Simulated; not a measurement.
# 2H-MoSe2 3 layers, 2H (AA'): gap against displacement field D/eps0, fitted and tested on a withheld row

System: 2H-MoSe2 3 layers, 2H (AA'), 6 Se and 3 Mo in the cell. Cell as run: a = 3.279, b = 3.279, c = 62.899 Å, angles 90.0, 90.0, 120.0°, 9 atoms. From the study “The 3-layer 2H-MoSe2 (2H stacking) between two gates”.

Method: plane-wave DFT, PBE-D3(BJ), built-in PAW; response to a displacement field between two gates. The program's warnings: xc potential rough in thin density. Spin-orbit coupling is left out, which matters for the bands of elements this heavy.

The smaller of the gaps on the path and on the k-mesh, counted as 0 under 0.03 eV.

Results; the value marked ? is withheld:

```
displacement field D/eps0 (V/nm)  gap (eV)
                               0    0.9278
                         0.54285         ?
                          1.0857    0.9101
                          2.1714    0.8609
                          4.3428    0.6983
```

**Question.** Fit the rows given and predict the gap at displacement field D/eps0 = 0.54285 V/nm.

**Law.** A field shifts band edges to first order where they sit on different layers and to second order through mixing, so the gap is fitted as a parabola in the field. In symbols, E_g = c0 + c1 D + c2 D², with gap in eV.

**Fit.** Least squares on 4 rows gives c0 = 0.928626, c1 = -0.0077583 and c2 = -0.010441.

```
displacement field D/eps0 (V/nm)  computed      fit  computed − fit
                               0    0.9278  0.92863        -0.00083
                          1.0857    0.9101  0.90790         0.00220
                          2.1714    0.8609  0.86255        -0.00165
                          4.3428    0.6983  0.69802         0.00028
```

The linear term is -0.00776 eV per V/nm and the quadratic one -0.0104 eV per (V/nm)².

**Prediction.** At displacement field D/eps0 = 0.54285 V/nm the law predicts 0.92134 eV. The computed value is 0.9233 eV, 0.00196 above the prediction (0.2 % of it). The row lies between fitted rows, so this is an interpolation.

Measured cost of this study's runs, whether or not they are used above (PBE-D3(BJ), MoSe2, 9 atoms, k-mesh 24×24×1, cutoff 420 eV), all on 8 threads of Arm Neoverse V2, shared host:

| run | runs | wall time |
| --- | --- | --- |
| SCF, bands and DOS | 3 | 88 s to 1.8 min each |
| SCF and bands | 2 | 99 s to 1.8 min each |

[Logs are printed without paths, hosts, clocks, repeated set-up lines and the standing remarks that a program may print on its own settings, such as how far it seeks lower states.]

[Hosts, paths, dates, database ids (printed as entryN), source tags and the programs' standing remarks are cut or masked in the printed files.]

[Maps of the electrostatic potential energy from the program leave out the sawtooth potential of an applied field or a dipole correction, so their vacuum need not be flat; planar profiles and work functions include it.]
